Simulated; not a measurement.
# How the conductance of Ti/MgO/Al changes with thickness, part 5 of 6

How fast does the current through Ti/MgO/Al fall with each added layer? The lower electrode is Ti hcp(0001), the upper one Al fcc(111); the barrier is MgO rock salt(111) (O and Mg faces). In the first transport cell, after relaxation, the nearest pair of electrode and barrier is Ti–O at 1.83 Å, along the normal, at the lower face and Al–Mg at 2.95 Å, at a slant, at the upper one. All share a net of side 2.93 Å, which strains the lower electrode by +0.0 %, the upper one by +2.6 % and the barrier by -2.5 %, against typed lattice constants near PBE's. The first steps treat the bulk electrodes alone.

PBE DFT, plane waves, PAW files (the session's first sound run).

So far, transmission at the Fermi level (a spin, zone mean): step 5 (transmission over a wide range of energy) 0.00105; step 6 (conductance on a fine mesh, atomic planes in the barrier 4, gap between the …) 0.00973; step 7 (conductance, 25 atoms) 0.00124. Also channels of the lower lead: step 5 0.593; step 7 0.667.

## Step 9: Conductance on a fine mesh, atomic planes in the barrier 12, gap between the electrodes 17.77 Å

Level of this step: PBE DFT, plane waves, PAW files; ballistic transmission by layer matching between semi-infinite leads.

System of this step: Ti/MgO/Al. The cell holds 31 atoms: 11 Ti, 6 O, 6 Mg and 8 Al. Cell: a = 2.930 Å, b = 2.930 Å, c = 71.079 Å, α = 90.0°, β = 90.0°, γ = 120.0°. Regions: left electrode, 11 atoms (11 Ti); barrier, 12 atoms (6 O and 6 Mg); right electrode, 8 atoms (8 Al). Vacuum lies along c.

Barrier layers are added or taken out in the middle, and the relaxed faces stay.

input.yaml reads:

```yaml
crystal:
  lattice:
    - [2.93, 0.0, 0.0]
    - [-1.465, 2.5374544331, 0.0]
    - [0.0, 0.0, 71.0793375945]
  atoms:
    - { symbol: Ti, position: [0.0, 0.0, 0.098481503] }
    - { symbol: Ti, position: [0.33333333, 0.66666667, 0.1313102917] }
    - { symbol: Ti, position: [0.0, 0.0, 0.1641390804] }
    - { symbol: Ti, position: [0.33333333, 0.66666667, 0.1969678691] }
    - { symbol: Ti, position: [0.0, 0.0, 0.2297966578] }
    - { symbol: Ti, position: [0.33333333, 0.66666667, 0.2626254465] }
    - { symbol: Ti, position: [0.0, 0.0, 0.2954542352] }
    - { symbol: Ti, position: [0.33333333, 0.66666667, 0.3282830239] }
    - { symbol: Ti, position: [0.0, 0.0, 0.3611118126] }
    - { symbol: Ti, position: [0.33333333, 0.66666667, 0.3939406013] }
    - { symbol: Ti, position: [0.0, 0.0, 0.4269104048] }
    - { symbol: O, position: [0.0, 0.0, 0.4527226007] }
    - { symbol: Mg, position: [0.33333333, 0.66666667, 0.4682260208] }
    - { symbol: O, position: [0.66666667, 0.33333333, 0.4864551257] }
    - { symbol: Mg, position: [0.0, 0.0, 0.5031524907] }
    - { symbol: O, position: [0.33333333, 0.66666667, 0.5212929377] }
    - { symbol: Mg, position: [0.66666667, 0.33333333, 0.5379903027] }
    - { symbol: O, position: [0.0, 0.0, 0.5561307497] }
    - { symbol: Mg, position: [0.33333333, 0.66666667, 0.5728281146] }
    - { symbol: O, position: [0.66666667, 0.33333333, 0.5909685617] }
    - { symbol: Mg, position: [0.0, 0.0, 0.6076659266] }
    - { symbol: O, position: [0.33333333, 0.66666667, 0.6258063736] }
    - { symbol: Mg, position: [0.66666667, 0.33333333, 0.6428597905] }
    - { symbol: Al, position: [0.0, 0.0, 0.676892194] }
    - { symbol: Al, position: [0.33333333, 0.66666667, 0.7087340274] }
    - { symbol: Al, position: [0.66666667, 0.33333333, 0.7408647723] }
    - { symbol: Al, position: [0.0, 0.0, 0.7729955173] }
    - { symbol: Al, position: [0.33333333, 0.66666667, 0.8051262622] }
    - { symbol: Al, position: [0.66666667, 0.33333333, 0.8372570071] }
    - { symbol: Al, position: [0.0, 0.0, 0.869387752] }
    - { symbol: Al, position: [0.33333333, 0.66666667, 0.901518497] }
kpoints:
  mp_grid: { grid: [12, 12, 1] }
scf:
  occupations: { method: fermi_dirac, width: 0.1 }
  max_iter: 150
hamiltonian:
  xc: pbe
output:
  transmission:
    kmesh: [36, 36]
    e_range: [-0.26, 0.27]
    de: 0.0375
    leads: [[4, 6], [27, 28]]
```

On the command line:

```bash
$ dft run input.yaml --threads 4 --pin off --max-ram 12288MiB --backend cpu --events-out ev --progress --plain --runs-dir out
```

Numbers of over 12 decimals in the logs are rounded to 6 here.

Output:

```text
[...]
Crystal: 31 atoms, lattice volume = 528.457 Å³
Basis set: ecut = 420 eV, 10197 PW (Γ)
Bands: 157, of which v1, the nominal top of the filled ones, is band 126 counted from 1 (125 counted from 0)
Symmetry: 6 space group operations
[...]
k-points: 19 of 144 (time reversal used)
[...]
channels       : 6.481481e-1 a spin
[...]
slowest decay  : 0.0106 /Å at (0.1389, 0.0833)
[...]
filled         : 26.7 meV over the level at which it is neutral
    channels       : 1.352623e0 a spin
[...]
slowest decay  : 0.0383 /Å at (0.3056, 0.3056)
  junction   : crystal 0 to crystal 1, 18.20 to 55.39 Å
    transmission   : 4.370333e-6 a spin
[...]
resistance     : 2.3241e2 Ω µm² beyond half of each lead's own
[key lines of the parts left out:]
SCF converged after 11 iterations
Free energy (F): -46758.716386 eV
Fermi energy:    8.537114 eV
```

The job ended after 2.8 min (4 threads of Intel Xeon Platinum 8488C (Sapphire Rapids), shared host; peak memory 2.6 GiB).

One spin. Table of transmission, zone mean by energy, zero at the Fermi level:

| energy (eV) | transmission, zone mean |
| --- | --- |
| -0.260 | 7.4e-7 |
| -0.223 | 8.9e-7 |
| -0.185 | 1.1e-6 |
| -0.147 | 1.6e-6 |
| -0.110 | 2.0e-6 |
| -0.072 | 2.7e-6 |
| -0.035 | 3.4e-6 |
| 0.003 | 4.4e-6 |
| 0.040 | 4.9e-6 |
| 0.077 | 5.5e-6 |
| 0.115 | 5.8e-6 |
| 0.152 | 6.2e-6 |
| 0.190 | 6.4e-6 |
| 0.228 | 7.0e-6 |
| 0.265 | 6.6e-6 |

G = 4.3e9 S/m² (1/G = 232 Ω µm²), 0.025 times the step before of this kind. The largest error estimate is 84 %, from the leads' potential steps. In the worse lead the potential repeats within 53 meV, which the program flags as too much for a lead, so G carries that doubt.

## Step 10: Conductance, atomic planes in the barrier 14, gap between the electrodes 20.24 Å

System of this step: Ti/MgO/Al. The cell holds 33 atoms: 11 Ti, 7 O, 7 Mg and 8 Al. Cell: a = 2.930 Å, b = 2.930 Å, c = 73.556 Å, α = 90.0°, β = 90.0°, γ = 120.0°. Regions: left electrode, 11 atoms (11 Ti); barrier, 14 atoms (7 O and 7 Mg); right electrode, 8 atoms (8 Al). Vacuum lies along c.

Barrier layers are added or taken out in the middle, and the relaxed faces stay.

input.yaml reads:

```yaml
crystal:
  lattice:
    - [2.93, 0.0, 0.0]
    - [-1.465, 2.5374544331, 0.0]
    - [0.0, 0.0, 73.5555861931]
  atoms:
    - { symbol: Ti, position: [0.0, 0.0, 0.0951661235] }
    - { symbol: Ti, position: [0.33333333, 0.66666667, 0.1268897311] }
    - { symbol: Ti, position: [0.0, 0.0, 0.1586133388] }
    - { symbol: Ti, position: [0.33333333, 0.66666667, 0.1903369464] }
    - { symbol: Ti, position: [0.0, 0.0, 0.222060554] }
    - { symbol: Ti, position: [0.33333333, 0.66666667, 0.2537841616] }
    - { symbol: Ti, position: [0.0, 0.0, 0.2855077692] }
    - { symbol: Ti, position: [0.33333333, 0.66666667, 0.3172313769] }
    - { symbol: Ti, position: [0.0, 0.0, 0.3489549845] }
    - { symbol: Ti, position: [0.33333333, 0.66666667, 0.3806785921] }
    - { symbol: Ti, position: [0.0, 0.0, 0.4125384672] }
    - { symbol: O, position: [0.0, 0.0, 0.4374816957] }
    - { symbol: Mg, position: [0.33333333, 0.66666667, 0.4524631932] }
    - { symbol: O, position: [0.66666667, 0.33333333, 0.4700786153] }
    - { symbol: Mg, position: [0.0, 0.0, 0.4862138635] }
    - { symbol: O, position: [0.33333333, 0.66666667, 0.5037436125] }
    - { symbol: Mg, position: [0.66666667, 0.33333333, 0.5198788607] }
    - { symbol: O, position: [0.0, 0.0, 0.5374086096] }
    - { symbol: Mg, position: [0.33333333, 0.66666667, 0.5535438578] }
    - { symbol: O, position: [0.66666667, 0.33333333, 0.5710736067] }
    - { symbol: Mg, position: [0.0, 0.0, 0.5872088549] }
    - { symbol: O, position: [0.33333333, 0.66666667, 0.6047386039] }
    - { symbol: Mg, position: [0.66666667, 0.33333333, 0.6208738521] }
    - { symbol: O, position: [0.0, 0.0, 0.638403601] }
    - { symbol: Mg, position: [0.33333333, 0.66666667, 0.6548829146] }
    - { symbol: Al, position: [0.66666667, 0.33333333, 0.6877696173] }
    - { symbol: Al, position: [0.0, 0.0, 0.7185394955] }
    - { symbol: Al, position: [0.33333333, 0.66666667, 0.749588559] }
    - { symbol: Al, position: [0.66666667, 0.33333333, 0.7806376225] }
    - { symbol: Al, position: [0.0, 0.0, 0.811686686] }
    - { symbol: Al, position: [0.33333333, 0.66666667, 0.8427357495] }
    - { symbol: Al, position: [0.66666667, 0.33333333, 0.873784813] }
    - { symbol: Al, position: [0.0, 0.0, 0.9048338765] }
kpoints:
  mp_grid: { grid: [12, 12, 1] }
scf:
  occupations: { method: fermi_dirac, width: 0.1 }
  max_iter: 150
hamiltonian:
  xc: pbe
output:
  transmission:
    kmesh: [36, 36]
    e_range: [-0.26, 0.27]
    de: 0.0375
    leads: [[4, 6], [29, 30]]
```

Output:

```text
[...]
Crystal: 33 atoms, lattice volume = 546.867 Å³
Basis set: ecut = 420 eV, 10565 PW (Γ)
Bands: 167, of which v1, the nominal top of the filled ones, is band 134 counted from 1 (133 counted from 0)
Symmetry: 6 space group operations
[...]
k-points: 19 of 144 (time reversal used)
[...]
channels       : 6.666667e-1 a spin
[...]
slowest decay  : 0.0248 /Å at (0.2222, 0.2222)
[...]
filled         : 26.7 meV over the level at which it is neutral
    channels       : 1.352623e0 a spin
[...]
slowest decay  : 0.0384 /Å at (0.3056, 0.3056)
  junction   : crystal 0 to crystal 1, 19.14 to 57.86 Å
    transmission   : 7.438264e-7 a spin
[...]
resistance     : 1.3521e3 Ω µm² beyond half of each lead's own
[key lines of the parts left out:]
SCF converged after 11 iterations
Free energy (F): -49252.814119 eV
Fermi energy:    8.636277 eV
```

Elapsed: 2.9 min, on 4 threads; peak memory 2.7 GiB.

G = 7.4e8 S/m² (1/G = 1352 Ω µm²), 0.17 times the step before of this kind. The largest error estimate is 18 %, from the leads' distance from neutrality. In the worse lead the potential repeats within 14 meV, which the program lets pass, though it still puts 13 % of error on the junction's conductance through them.

## Step 11: Conductance, atomic planes in the barrier 16, gap between the electrodes 22.72 Å

System of this step: Ti/MgO/Al. The cell holds 35 atoms: 11 Ti, 8 O, 8 Mg and 8 Al. Its edges and angles: a = 2.930 Å, b = 2.930 Å, c = 76.032 Å, α = 90.0°, β = 90.0°, γ = 120.0°. Regions: left electrode, 11 atoms (11 Ti); barrier, 16 atoms (8 O and 8 Mg); right electrode, 8 atoms (8 Al). Vacuum lies along c.

Barrier layers are added or taken out in the middle, and the relaxed faces stay.

input.yaml reads:

```yaml
crystal:
  lattice:
    - [2.93, 0.0, 0.0]
    - [-1.465, 2.5374544331, 0.0]
    - [0.0, 0.0, 76.0318347917]
  atoms:
    - { symbol: Ti, position: [0.0, 0.0, 0.0920666984] }
    - { symbol: Ti, position: [0.33333333, 0.66666667, 0.1227571133] }
    - { symbol: Ti, position: [0.0, 0.0, 0.1534475282] }
    - { symbol: Ti, position: [0.33333333, 0.66666667, 0.184137943] }
    - { symbol: Ti, position: [0.0, 0.0, 0.2148283579] }
    - { symbol: Ti, position: [0.33333333, 0.66666667, 0.2455187728] }
    - { symbol: Ti, position: [0.0, 0.0, 0.2762091877] }
    - { symbol: Ti, position: [0.33333333, 0.66666667, 0.3068996026] }
    - { symbol: Ti, position: [0.0, 0.0, 0.3375900175] }
    - { symbol: Ti, position: [0.33333333, 0.66666667, 0.3682804324] }
    - { symbol: Ti, position: [0.0, 0.0, 0.3991026767] }
    - { symbol: O, position: [0.0, 0.0, 0.4232335398] }
    - { symbol: Mg, position: [0.33333333, 0.66666667, 0.4377271112] }
    - { symbol: O, position: [0.66666667, 0.33333333, 0.4547688242] }
    - { symbol: Mg, position: [0.0, 0.0, 0.4703785703] }
    - { symbol: O, position: [0.33333333, 0.66666667, 0.4873374003] }
    - { symbol: Mg, position: [0.66666667, 0.33333333, 0.5029471464] }
    - { symbol: O, position: [0.0, 0.0, 0.5199059764] }
    - { symbol: Mg, position: [0.33333333, 0.66666667, 0.5355157225] }
    - { symbol: O, position: [0.66666667, 0.33333333, 0.5524745525] }
    - { symbol: Mg, position: [0.0, 0.0, 0.5680842986] }
    - { symbol: O, position: [0.33333333, 0.66666667, 0.5850431286] }
    - { symbol: Mg, position: [0.66666667, 0.33333333, 0.6006528748] }
    - { symbol: O, position: [0.0, 0.0, 0.6176117047] }
    - { symbol: Mg, position: [0.33333333, 0.66666667, 0.6332214509] }
    - { symbol: O, position: [0.66666667, 0.33333333, 0.6501802808] }
    - { symbol: Mg, position: [0.0, 0.0, 0.6661228867] }
    - { symbol: Al, position: [0.33333333, 0.66666667, 0.6979385163] }
    - { symbol: Al, position: [0.66666667, 0.33333333, 0.7277062634] }
    - { symbol: Al, position: [0.0, 0.0, 0.7577441031] }
    - { symbol: Al, position: [0.33333333, 0.66666667, 0.7877819428] }
    - { symbol: Al, position: [0.66666667, 0.33333333, 0.8178197825] }
    - { symbol: Al, position: [0.0, 0.0, 0.8478576222] }
    - { symbol: Al, position: [0.33333333, 0.66666667, 0.8778954619] }
    - { symbol: Al, position: [0.66666667, 0.33333333, 0.9079333016] }
kpoints:
  mp_grid: { grid: [12, 12, 1] }
scf:
  occupations: { method: fermi_dirac, width: 0.1 }
  max_iter: 150
hamiltonian:
  xc: pbe
output:
  transmission:
    kmesh: [36, 36]
    e_range: [-0.26, 0.27]
    de: 0.0375
    leads: [[4, 6], [31, 32]]
```

Output:

```text
[...]
Crystal: 35 atoms, lattice volume = 565.277 Å³
Basis set: ecut = 420 eV, 10923 PW (Γ)
Bands: 177, of which v1, the nominal top of the filled ones, is band 142 counted from 1 (141 counted from 0)
Symmetry: 6 space group operations
[...]
k-points: 19 of 144 (time reversal used)
[...]
channels       : 6.481481e-1 a spin
[...]
slowest decay  : 0.0102 /Å at (0.1389, 0.0833)
[...]
filled         : 26.7 meV over the level at which it is neutral
    channels       : 1.352623e0 a spin
[...]
slowest decay  : 0.0383 /Å at (0.3056, 0.3056)
  junction   : crystal 0 to crystal 1, 18.20 to 60.34 Å
    transmission   : 1.339169e-7 a spin
[...]
resistance     : 7.6326e3 Ω µm² beyond half of each lead's own
[key lines of the parts left out:]
SCF converged after 11 iterations
Free energy (F): -51746.912368 eV
Fermi energy:    8.728931 eV
```

The job ended after 3.2 min (4 threads; peak memory 2.9 GiB).

G = 1.3e8 S/m² (1/G = 7632 Ω µm²), 0.18 times the step before of this kind. Apart from band edges and resonances, the largest error estimate is 55 %, from the leads' potential steps. For edges and narrow resonances that could lie between the energies solved the program puts 117 %, while dropping every other energy moves G by 2.5 %. In the worse lead the potential repeats within 53 meV, which the program flags as too much for a lead, so G carries that doubt.

## Step 12: Conductance on a fine mesh, atomic planes in the barrier 18, gap between the electrodes 25.2 Å

System of this step: Ti/MgO/Al. The cell holds 37 atoms: 11 Ti, 9 O, 9 Mg and 8 Al. Its edges and angles: a = 2.930 Å, b = 2.930 Å, c = 78.508 Å, α = 90.0°, β = 90.0°, γ = 120.0°. Regions: left electrode, 11 atoms (11 Ti); barrier, 18 atoms (9 O and 9 Mg); right electrode, 8 atoms (8 Al). Vacuum lies along c.

Barrier layers are added or taken out in the middle, and the relaxed faces stay.

input.yaml reads:

```yaml
crystal:
  lattice:
    - [2.93, 0.0, 0.0]
    - [-1.465, 2.5374544331, 0.0]
    - [0.0, 0.0, 78.5080833903]
  atoms:
    - { symbol: Ti, position: [0.0, 0.0, 0.0891627932] }
    - { symbol: Ti, position: [0.33333333, 0.66666667, 0.1188851918] }
    - { symbol: Ti, position: [0.0, 0.0, 0.1486075905] }
    - { symbol: Ti, position: [0.33333333, 0.66666667, 0.1783299892] }
    - { symbol: Ti, position: [0.0, 0.0, 0.2080523879] }
    - { symbol: Ti, position: [0.33333333, 0.66666667, 0.2377747866] }
    - { symbol: Ti, position: [0.0, 0.0, 0.2674971853] }
    - { symbol: Ti, position: [0.33333333, 0.66666667, 0.297219584] }
    - { symbol: Ti, position: [0.0, 0.0, 0.3269419827] }
    - { symbol: Ti, position: [0.33333333, 0.66666667, 0.3566643814] }
    - { symbol: Ti, position: [0.0, 0.0, 0.3865144514] }
    - { symbol: O, position: [0.0, 0.0, 0.4098841952] }
    - { symbol: Mg, position: [0.33333333, 0.66666667, 0.4239206202] }
    - { symbol: O, position: [0.66666667, 0.33333333, 0.440424815] }
    - { symbol: Mg, position: [0.0, 0.0, 0.4555422092] }
    - { symbol: O, position: [0.33333333, 0.66666667, 0.4719661353] }
    - { symbol: Mg, position: [0.66666667, 0.33333333, 0.4870835294] }
    - { symbol: O, position: [0.0, 0.0, 0.5035074555] }
    - { symbol: Mg, position: [0.33333333, 0.66666667, 0.5186248496] }
    - { symbol: O, position: [0.66666667, 0.33333333, 0.5350487757] }
    - { symbol: Mg, position: [0.0, 0.0, 0.5501661699] }
    - { symbol: O, position: [0.33333333, 0.66666667, 0.5665900959] }
    - { symbol: Mg, position: [0.66666667, 0.33333333, 0.5817074901] }
    - { symbol: O, position: [0.0, 0.0, 0.5981314162] }
    - { symbol: Mg, position: [0.33333333, 0.66666667, 0.6132488103] }
    - { symbol: O, position: [0.66666667, 0.33333333, 0.6296727364] }
    - { symbol: Mg, position: [0.0, 0.0, 0.6447901305] }
    - { symbol: O, position: [0.33333333, 0.66666667, 0.6612140566] }
    - { symbol: Mg, position: [0.66666667, 0.33333333, 0.6766538116] }
    - { symbol: Al, position: [0.0, 0.0, 0.7074659343] }
    - { symbol: Al, position: [0.33333333, 0.66666667, 0.7362947673] }
    - { symbol: Al, position: [0.66666667, 0.33333333, 0.7653851739] }
    - { symbol: Al, position: [0.0, 0.0, 0.7944755805] }
    - { symbol: Al, position: [0.33333333, 0.66666667, 0.8235659871] }
    - { symbol: Al, position: [0.66666667, 0.33333333, 0.8526563937] }
    - { symbol: Al, position: [0.0, 0.0, 0.8817468003] }
    - { symbol: Al, position: [0.33333333, 0.66666667, 0.9108372068] }
kpoints:
  mp_grid: { grid: [12, 12, 1] }
scf:
  occupations: { method: fermi_dirac, width: 0.1 }
  max_iter: 150
hamiltonian:
  xc: pbe
output:
  transmission:
    kmesh: [36, 36]
    e_range: [-0.26, 0.27]
    de: 0.0375
    leads: [[4, 6], [33, 34]]
```

Output:

```text
[...]
Crystal: 37 atoms, lattice volume = 583.687 Å³
Basis set: ecut = 420 eV, 11279 PW (Γ)
Bands: 187, of which v1, the nominal top of the filled ones, is band 150 counted from 1 (149 counted from 0)
Symmetry: 6 space group operations
[...]
k-points: 19 of 144 (time reversal used)
[...]
channels       : 6.481481e-1 a spin
[...]
slowest decay  : 0.0105 /Å at (0.1389, 0.0833)
[...]
filled         : 26.9 meV over the level at which it is neutral
    channels       : 1.352623e0 a spin
[...]
slowest decay  : 0.0382 /Å at (0.3056, 0.3056)
  junction   : crystal 0 to crystal 1, 18.20 to 62.82 Å
    transmission   : 2.450688e-8 a spin
[...]
resistance     : 4.1719e4 Ω µm² beyond half of each lead's own
[key lines of the parts left out:]
SCF converged after 11 iterations
Free energy (F): -54241.011392 eV
Fermi energy:    8.815646 eV
```

Wall time 3.3 min (4 threads); peak memory 3.2 GiB; 12 min of CPU time.

One spin. The transmission, zone mean by energy, zero at the Fermi level:

| energy (eV) | transmission, zone mean |
| --- | --- |
| -0.260 | 1.3e-9 |
| -0.223 | 1.7e-9 |
| -0.185 | 2.6e-9 |
| -0.147 | 4.6e-9 |
| -0.110 | 6.6e-9 |
| -0.072 | 1.1e-8 |
| -0.035 | 1.7e-8 |
| 0.003 | 2.5e-8 |
| 0.040 | 3.0e-8 |
| 0.077 | 3.6e-8 |
| 0.115 | 3.9e-8 |
| 0.152 | 4.3e-8 |
| 0.190 | 4.7e-8 |
| 0.228 | 5.1e-8 |
| 0.265 | 5.4e-8 |

G = 2.4e7 S/m² (1/G = 41719 Ω µm²), 0.18 times the step before of this kind. Apart from band edges and resonances, the largest error estimate is 65 %, from the leads' potential steps. For edges and narrow resonances that could lie between the energies solved the program puts 27334 %, while dropping every other energy moves G by 3.9 %. In the worse lead the potential repeats within 53 meV, which the program flags as too much for a lead, so G carries that doubt.

## Step 13: Side by side

Times are for 4 threads of Intel Xeon Platinum 8488C (Sapphire Rapids), shared host. The series side by side:

| no. | gap between the electrodes (Å) | junction conductance (S/m²) | resistance-area product beyond the leads (Ω um²) | time | memory (GiB) |
| --- | --- | --- | --- | --- | --- |
| 1 | 7.86 | 9.92e12 | 0.09970 | 1.9 min | 1.8 |
| 2 | 10.34 | 1.24e12 | 0.8083 | 2.1 min | 2.0 |
| 3 | 12.82 | 1.73e11 | 5.790 | 2.4 min | 2.2 |
| 4 | 17.77 | 4.30e9 | 232.4 | 2.8 min | 2.6 |
| 5 | 20.24 | 7.40e8 | 1352 | 2.9 min | 2.7 |
| 6 | 22.72 | 1.31e8 | 7633 | 3.2 min | 2.9 |
| 7 | 25.2 | 23970000 | 41719 | 3.3 min | 3.2 |

The runs together. Table of transmission, zone mean by energy, zero at the Fermi level:

| energy (eV) | 7.86 | 10.34 | 12.82 | 20.24 | 22.72 | 25.2 |
| --- | --- | --- | --- | --- | --- | --- |
| -0.260 | 0.00797 | 7.0e-4 | 6.5e-5 | 8.6e-8 | 1.0e-8 | 1.3e-9 |
| -0.223 | 0.00776 | 7.2e-4 | 7.1e-5 | 1.1e-7 | 1.3e-8 | 1.7e-9 |
| -0.185 | 0.00804 | 7.8e-4 | 8.3e-5 | 1.4e-7 | 1.9e-8 | 2.6e-9 |
| -0.147 | 0.00873 | 8.9e-4 | 1.0e-4 | 2.2e-7 | 3.1e-8 | 4.6e-9 |
| -0.110 | 0.00852 | 9.3e-4 | 1.1e-4 | 2.8e-7 | 4.3e-8 | 6.6e-9 |
| -0.072 | 0.00886 | 0.00103 | 1.3e-4 | 4.2e-7 | 6.8e-8 | 1.1e-8 |
| -0.035 | 0.00919 | 0.00112 | 1.5e-4 | 5.7e-7 | 9.7e-8 | 1.7e-8 |
| 0.003 | 0.00973 | 0.00124 | 1.7e-4 | 7.4e-7 | 1.3e-7 | 2.5e-8 |
| 0.040 | 0.00938 | 0.00125 | 1.8e-4 | 8.7e-7 | 1.6e-7 | 3.0e-8 |
| 0.077 | 0.0100 | 0.00124 | 1.9e-4 | 9.8e-7 | 1.9e-7 | 3.6e-8 |
| 0.115 | 0.0108 | 0.00127 | 2.0e-4 | 1.1e-6 | 2.0e-7 | 3.9e-8 |
| 0.152 | 0.0114 | 0.00131 | 2.0e-4 | 1.2e-6 | 2.2e-7 | 4.3e-8 |
| 0.190 | 0.0118 | 0.00127 | 2.0e-4 | 1.2e-6 | 2.4e-7 | 4.7e-8 |
| 0.228 | 0.0170 | 0.00175 | 2.4e-4 | 1.3e-6 | 2.6e-7 | 5.1e-8 |
| 0.265 | 0.0134 | 0.00122 | 2.0e-4 | 1.3e-6 | 2.6e-7 | 5.4e-8 |

## Step 14: Fit against thickness

This step: Fit of the logarithm of the conductance against the barrier's thickness, from PBE DFT, plane waves, PAW files.

No new run: the logarithm is fitted against the thickness.

Numbers from this step:

```yaml
decay_constant_of_the_conductance: 0.74 Å⁻¹
r_m_s_misfit_of_ln_g: 0.14
```

From the end points alone, β = ln(9.92e+12 / 2.4e+07) / 17.34 Å = 12.93 / 17.34 Å = 0.75 Å⁻¹. One end point carries an error estimate of 65 %; a factor of 1.6 on it would move β by 0.03 Å⁻¹.

(Part 5 of 6 ends here.)

[Logs are printed without paths, hosts, clocks, repeated set-up lines and the standing remarks that a program may print on its own settings, such as how far it seeks lower states.]

[Hosts, paths, dates, database ids (printed as entryN), source tags and the programs' standing remarks are cut or masked in the printed files.]
